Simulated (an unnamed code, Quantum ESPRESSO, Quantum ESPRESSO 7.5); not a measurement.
# vacuum gap of 4.0 Å between two Li(100) faces: ballistic transmission

Aim: the zero-bias transmission with pwcond for this junction: vacuum gap of 4.0 Å between two Li(100) faces.

Method: plane-wave DFT, LDA, GBRV ultrasoft pseudopotentials (cross-check by the unnamed code with PAW datasets), in Quantum ESPRESSO 7.5.

### Step 1. The starting structure

The cell holds 16 atoms: 16 Li. Its edges and angles: a = 3.440 Å, b = 3.440 Å, c = 29.800 Å, α = 90.0°, β = 90.0°, γ = 90.0°. It derives from Li. Regions: left lead, 8 atoms (8 Li); right lead, 8 atoms (8 Li). The structure is stacked along c, and the current runs across the ab planes.

### Step 2. SCF with pw.x

One periodic cell holds a stretch of lead, the junction and more lead; the atoms stay as built.

scf.in reads:

```
&control
  prefix = 'scf'
  outdir = './out'
  pseudo_dir = './pseudo'
  calculation = 'scf'
  tprnfor = .true.
/
&system
  ibrav = 0
  nat = 16
  ntyp = 1
  ecutwfc = 40
  ecutrho = 200
  occupations = 'smearing'
  smearing = 'mv'
  degauss = 0.01
/
&electrons
  conv_thr = 1e-07
  mixing_beta = 0.25
  electron_maxstep = 120
  mixing_mode = 'local-TF'
/
ATOMIC_SPECIES
  Li  6.9400  li_lda_v1.4.uspp.F.UPF
CELL_PARAMETERS angstrom
  3.44000000000000 0.00000000000000 0.00000000000000
  0.00000000000000 3.44000000000000 0.00000000000000
  0.00000000000000 0.00000000000000 29.80000000000000
ATOMIC_POSITIONS crystal
  Li  0.000000000000 0.000000000000 0.000000000000
  Li  0.500000000000 0.500000000000 0.057718120805
  Li  0.000000000000 0.000000000000 0.115436241611
  Li  0.500000000000 0.500000000000 0.173154362416
  Li  0.000000000000 0.000000000000 0.230872483221
  Li  0.500000000000 0.500000000000 0.288590604027
  Li  0.000000000000 0.000000000000 0.346308724832
  Li  0.500000000000 0.500000000000 0.404026845638
  Li  0.000000000000 0.000000000000 0.538255033557
  Li  0.500000000000 0.500000000000 0.595973154362
  Li  0.000000000000 0.000000000000 0.653691275168
  Li  0.500000000000 0.500000000000 0.711409395973
  Li  0.000000000000 0.000000000000 0.769127516779
  Li  0.500000000000 0.500000000000 0.826845637584
  Li  0.000000000000 0.000000000000 0.884563758389
  Li  0.500000000000 0.500000000000 0.942281879195
K_POINTS automatic
  7 7 1 0 0 0
```

On the command line:

```sh
> OMP_NUM_THREADS=1 mpirun -n 2 pw.x -nk 2 -in scf.in > scf.out
```

Output:

```text
Program PWSCF v.7.5 starts
[citation notice left out]

     Parallel version (MPI & OpenMP), running on       2 processor cores
     Number of MPI processes:                 2
     Threads/MPI process:                     1

     MPI processes distributed on     1 nodes
[...]
Current dimensions of program PWSCF are:
     Max number of different atomic species (ntypx) = 10
     Max number of k-points (npk) =  40000
     Max angular momentum in pseudopotentials (lmaxx) =  4
     Message from routine setup:
     using ibrav=0 with symmetry is DISCOURAGED, use correct ibrav instead

     K-points division:     npool     =       2
     Subspace diagonalization in iterative solution of the eigenvalue problem:
     a serial algorithm will be used

     G-vector sticks info
     --------------------
     sticks:   dense  smooth     PW     G-vecs:    dense   smooth      PW
     Sum         673     545    161               113837    81331   13187

     Using Slab Decomposition

     bravais-lattice index     =            0
     lattice parameter (alat)  =       6.5007  a.u.
     unit-cell volume          =    2379.7413 (a.u.)^3
     number of atoms/cell      =           16
     number of atomic types    =            1
     number of electrons       =        48.00
     number of Kohn-Sham states=           29
     kinetic-energy cutoff     =      40.0000  Ry
     charge density cutoff     =     200.0000  Ry
     scf convergence threshold =      1.0E-07
     mixing beta               =       0.2500
     number of iterations used =            8  local-TF  mixing
     Exchange-correlation=  SLA  PZ   NOGX NOGC
                           (   1   1   0   0   0   0   0)

     celldm(1)=   6.500658  celldm(2)=   0.000000  celldm(3)=   0.000000
     celldm(4)=   0.000000  celldm(5)=   0.000000  celldm(6)=   0.000000

     crystal axes: (cart. coord. in units of alat)
               a(1) = (   1.000000   0.000000   0.000000 )
               a(2) = (   0.000000   1.000000   0.000000 )
               a(3) = (   0.000000   0.000000   8.662791 )

     reciprocal axes: (cart. coord. in units 2 pi/alat)
               b(1) = (  1.000000  0.000000  0.000000 )
               b(2) = (  0.000000  1.000000  0.000000 )
               b(3) = (  0.000000  0.000000  0.115436 )

     PseudoPot. # 1 for Li read from file:
     ./pseudo/li_lda_v1.4.uspp.F.UPF
     Pseudo is Ultrasoft, Zval =  3.0
     Generated by new atomic code, or converted to UPF format
     Using radial grid of  751 points,  5 beta functions with:
                l(1) =   0
                l(2) =   0
                l(3) =   0
                l(4) =   1
                l(5) =   1
     Q(r) pseudized with 10 coefficients,  rinner =    1.150   1.150   1.150

     atomic species   valence    mass     pseudopotential
     Li                3.00     6.94000     Li( 1.00)

      8 Sym. Ops. (no inversion) found

   Cartesian axes

     site n.     atom                  positions (alat units)
         1        Li     tau(   1) = (   0.0000000   0.0000000   0.0000000  )
         2        Li     tau(   2) = (   0.5000000   0.5000000   0.5000000  )
         3        Li     tau(   3) = (   0.0000000   0.0000000   1.0000000  )
         4        Li     tau(   4) = (   0.5000000   0.5000000   1.5000000  )
         5        Li     tau(   5) = (   0.0000000   0.0000000   2.0000000  )
         6        Li     tau(   6) = (   0.5000000   0.5000000   2.5000000  )
         7        Li     tau(   7) = (   0.0000000   0.0000000   3.0000000  )
         8        Li     tau(   8) = (   0.5000000   0.5000000   3.5000000  )
         9        Li     tau(   9) = (   0.0000000   0.0000000   4.6627907  )
        10        Li     tau(  10) = (   0.5000000   0.5000000   5.1627907  )
        11        Li     tau(  11) = (   0.0000000   0.0000000   5.6627907  )
        12        Li     tau(  12) = (   0.5000000   0.5000000   6.1627907  )
        13        Li     tau(  13) = (   0.0000000   0.0000000   6.6627907  )
        14        Li     tau(  14) = (   0.5000000   0.5000000   7.1627907  )
        15        Li     tau(  15) = (   0.0000000   0.0000000   7.6627907  )
        16        Li     tau(  16) = (   0.5000000   0.5000000   8.1627907  )

     number of k points=    10  Marzari-Vanderbilt smearing, width (Ry)=  0.0100
                       cart. coord. in units 2pi/alat
        k(    1) = (   0.0000000   0.0000000   0.0000000), wk =   0.0408163
        k(    2) = (   0.0000000   0.1428571   0.0000000), wk =   0.1632653
        k(    3) = (   0.0000000   0.2857143   0.0000000), wk =   0.1632653
        k(    4) = (   0.0000000   0.4285714   0.0000000), wk =   0.1632653
        k(    5) = (   0.1428571   0.1428571   0.0000000), wk =   0.1632653
        k(    6) = (   0.1428571   0.2857143   0.0000000), wk =   0.3265306
        k(    7) = (   0.1428571   0.4285714   0.0000000), wk =   0.3265306
        k(    8) = (   0.2857143   0.2857143   0.0000000), wk =   0.1632653
        k(    9) = (   0.2857143   0.4285714   0.0000000), wk =   0.3265306
        k(   10) = (   0.4285714   0.4285714   0.0000000), wk =   0.1632653

     Dense  grid:   113837 G-vectors     FFT dimensions: (  30,  30, 256)

     Smooth grid:    81331 G-vectors     FFT dimensions: (  27,  27, 240)

     Estimated max dynamical RAM per process >     198.72 MB

     Estimated total dynamical RAM >     369.65 MB

     Initial potential from superposition of free atoms

     starting charge      40.7879, renormalised to      48.0000
     Starting wfcs are   80 randomized atomic wfcs

     total cpu time spent up to now is        5.9 secs

     per-process dynamical memory:   118.6 Mb

     Self-consistent Calculation

     iteration #  1     ecut=    40.00 Ry     beta= 0.25
     Davidson diagonalization with overlap
     ethr =  1.00E-02,  avg # of iterations =  1.8

     total cpu time spent up to now is       11.8 secs

     total energy              =    -229.88305640 Ry
     estimated scf accuracy    <       2.96151984 Ry

     iteration #  2     ecut=    40.00 Ry     beta= 0.25
[...]
total energy              =    -228.60372414 Ry
     estimated scf accuracy    <       1.99627768 Ry

     iteration #  3     ecut=    40.00 Ry     beta= 0.25
[...]
total energy              =    -228.61671564 Ry
     estimated scf accuracy    <       0.13088953 Ry

     iteration #  4     ecut=    40.00 Ry     beta= 0.25
[...]
total energy              =    -228.66916365 Ry
     estimated scf accuracy    <       0.18454061 Ry

     iteration #  7     ecut=    40.00 Ry     beta= 0.25
[...]
total energy              =    -228.66281681 Ry
     estimated scf accuracy    <       0.06827508 Ry

     iteration #  8     ecut=    40.00 Ry     beta= 0.25
[...]
total energy              =    -228.66657946 Ry
     estimated scf accuracy    <       0.01122579 Ry

     iteration #  9     ecut=    40.00 Ry     beta= 0.25
[...]
total energy              =    -228.66726807 Ry
     estimated scf accuracy    <       0.02160787 Ry

     iteration # 10     ecut=    40.00 Ry     beta= 0.25
[...]
total energy              =    -228.66744218 Ry
     estimated scf accuracy    <       0.01672320 Ry

     iteration # 11     ecut=    40.00 Ry     beta= 0.25
[...]
total energy              =    -228.66721522 Ry
     estimated scf accuracy    <       0.02013514 Ry

     iteration # 12     ecut=    40.00 Ry     beta= 0.25
[...]
total energy              =    -228.66729351 Ry
     estimated scf accuracy    <       0.01331982 Ry

     iteration # 13     ecut=    40.00 Ry     beta= 0.25
[...]
total energy              =    -228.66651038 Ry
     estimated scf accuracy    <       0.01387876 Ry

     iteration # 14     ecut=    40.00 Ry     beta= 0.25
[...]
total energy              =    -228.66887502 Ry
     estimated scf accuracy    <       0.03411997 Ry

[...]
iteration # 24     ecut=    40.00 Ry     beta= 0.25
[...]
total energy              =    -228.66707423 Ry
     estimated scf accuracy    <       0.00000673 Ry

     iteration # 25     ecut=    40.00 Ry     beta= 0.25
[...]
c_bands:  1 eigenvalues not converged
[...]
total energy              =    -228.66707622 Ry
     estimated scf accuracy    <       0.00009738 Ry

     iteration # 26     ecut=    40.00 Ry     beta= 0.25
[...]
total energy              =    -228.66707611 Ry
     estimated scf accuracy    <       0.00002002 Ry

     iteration # 27     ecut=    40.00 Ry     beta= 0.25
[...]
total energy              =    -228.66707705 Ry
     estimated scf accuracy    <       0.00000050 Ry

     iteration # 28     ecut=    40.00 Ry     beta= 0.25
[...]
total energy              =    -228.66707711 Ry
     estimated scf accuracy    <       0.00000269 Ry

     iteration # 29     ecut=    40.00 Ry     beta= 0.25
[...]
total energy              =    -228.66707714 Ry
     estimated scf accuracy    <       0.00000043 Ry

     iteration # 30     ecut=    40.00 Ry     beta= 0.25
[...]
total energy              =    -228.66707713 Ry
     estimated scf accuracy    <       0.00000017 Ry

     iteration # 31     ecut=    40.00 Ry     beta= 0.25
[...]
End of self-consistent calculation

          k = 0.0000 0.0000 0.0000 ( 10265 PWs)   bands (ev):

   -45.7789 -45.7788 -45.1004 -45.1003 -45.0825 -45.0809 -45.0558 -45.0533
   -45.0518 -45.0460 -45.0458 -45.0382 -45.0356 -45.0353 -45.0149 -45.0149
    -2.9131  -2.8076  -2.6819  -2.4279  -2.2020  -1.7490  -1.4858  -0.7765
    -0.5951   0.4805   0.4966   1.9035   1.9907

          k = 0.0000 0.1429 0.0000 ( 10199 PWs)   bands (ev):

   -45.7786 -45.7785 -45.0998 -45.0998 -45.0812 -45.0798 -45.0546 -45.0521
   -45.0511 -45.0455 -45.0454 -45.0389 -45.0360 -45.0359 -45.0156 -45.0156
    -2.7230  -2.6179  -2.4914  -2.2391  -2.0111  -1.5632  -1.2944  -0.5984
    -0.4058   0.6402   0.6717   2.0373   2.1013

          k = 0.0000 0.2857 0.0000 ( 10177 PWs)   bands (ev):

   -45.7778 -45.7778 -45.0985 -45.0985 -45.0780 -45.0773 -45.0520 -45.0490
   -45.0488 -45.0443 -45.0443 -45.0414 -45.0374 -45.0374 -45.0172 -45.0172
    -2.1484  -2.0446  -1.9169  -1.6713  -1.4397  -1.0116  -0.7325  -0.0911
     0.1241   1.0147   1.0771   1.9282   1.9666

          k = 0.0000 0.4286 0.0000 ( 10167 PWs)   bands (ev):

   -45.7773 -45.7772 -45.0975 -45.0974 -45.0753 -45.0752 -45.0489 -45.0458
   -45.0457 -45.0450 -45.0432 -45.0432 -45.0393 -45.0393 -45.0188 -45.0188
    -1.1772  -1.0776  -0.9517  -0.7245  -0.4980  -0.1294   0.1356   0.2064
     0.2948   0.4077   0.5776   0.5827   0.7423

          k = 0.1429 0.1429 0.0000 ( 10231 PWs)   bands (ev):

   -45.7782 -45.7782 -45.0993 -45.0992 -45.0800 -45.0789 -45.0536 -45.0510
   -45.0503 -45.0450 -45.0450 -45.0396 -45.0364 -45.0364 -45.0161 -45.0161
    -2.5332  -2.4281  -2.3006  -2.0495  -1.8191  -1.3750  -1.1005  -0.4147
    -0.2110   0.8132   0.8589   2.2060   2.2546

          k = 0.1429 0.2857 0.0000 ( 10179 PWs)   bands (ev):

   -45.7775 -45.7775 -45.0981 -45.0981 -45.0772 -45.0767 -45.0513 -45.0482
   -45.0481 -45.0439 -45.0439 -45.0417 -45.0375 -45.0375 -45.0174 -45.0174
    -1.9603  -1.8559  -1.7264  -1.4801  -1.2448  -0.8164  -0.5304   0.1102
     0.3372   1.2326   1.3071   2.1197   2.1532

[...]
the Fermi energy is     0.5902 ev

!    total energy              =    -228.66707711 Ry
     estimated scf accuracy    <       0.00000004 Ry
     smearing contrib. (-TS)   =       0.00037343 Ry
     internal energy E=F+TS    =    -228.66745054 Ry

     The total energy is F=E-TS. E is the sum of the following terms:
     one-electron contribution =    -194.22462848 Ry
     hartree contribution      =      76.82544733 Ry
     xc contribution           =     -50.69888480 Ry
     ewald contribution        =     -60.56938459 Ry

     convergence has been achieved in  31 iterations

     Forces acting on atoms (cartesian axes, Ry/au):

     atom    1 type  1   force =     0.00000000    0.00000000   -0.00060888
     atom    2 type  1   force =     0.00000000    0.00000000    0.00013272
     atom    3 type  1   force =     0.00000000    0.00000000    0.00071182
     atom    4 type  1   force =     0.00000000    0.00000000   -0.00004640
     atom    5 type  1   force =     0.00000000    0.00000000   -0.00016646
     atom    6 type  1   force =     0.00000000    0.00000000    0.00050053
     atom    7 type  1   force =     0.00000000    0.00000000   -0.00533996
     atom    8 type  1   force =     0.00000000    0.00000000    0.00845031
     atom    9 type  1   force =     0.00000000    0.00000000   -0.00845507
     atom   10 type  1   force =     0.00000000    0.00000000    0.00534791
     atom   11 type  1   force =     0.00000000    0.00000000   -0.00049937
     atom   12 type  1   force =     0.00000000    0.00000000    0.00016352
     atom   13 type  1   force =     0.00000000    0.00000000    0.00004384
     atom   14 type  1   force =     0.00000000    0.00000000   -0.00070633
     atom   15 type  1   force =     0.00000000    0.00000000   -0.00013393
     atom   16 type  1   force =     0.00000000    0.00000000    0.00060574

     Total force =     0.014225     Total SCF correction =     0.000311

[...]
=------------------------------------------------------------------------------=
   JOB DONE.
=------------------------------------------------------------------------------=
```

It took 3.3 min on 2 MPI ranks of Arm Neoverse N1, shared host; peak memory 0.4 GiB; 6.4 min of CPU time.

Numbers from this step:

* free energy: -3111.1741 eV
* Fermi energy: 0.5902 eV

The run needed 31 iterations to bring the estimated error under 1e-07 Ry; the largest force on any atom, held or free, is 0.22 eV/Å.

(Continued in part 2 of 3.)

[Logs are printed without paths, hosts, clocks, repeated set-up lines and the standing remarks that a program may print on its own settings, such as how far it seeks lower states.]

[Hosts, paths, dates, database ids (printed as entryN), source tags and the programs' standing remarks are cut or masked in the printed files.]

[Maps of the electrostatic potential energy from the unnamed code leave out the sawtooth potential of an applied field or a dipole correction, so their vacuum need not be flat; planar profiles and work functions include it.]
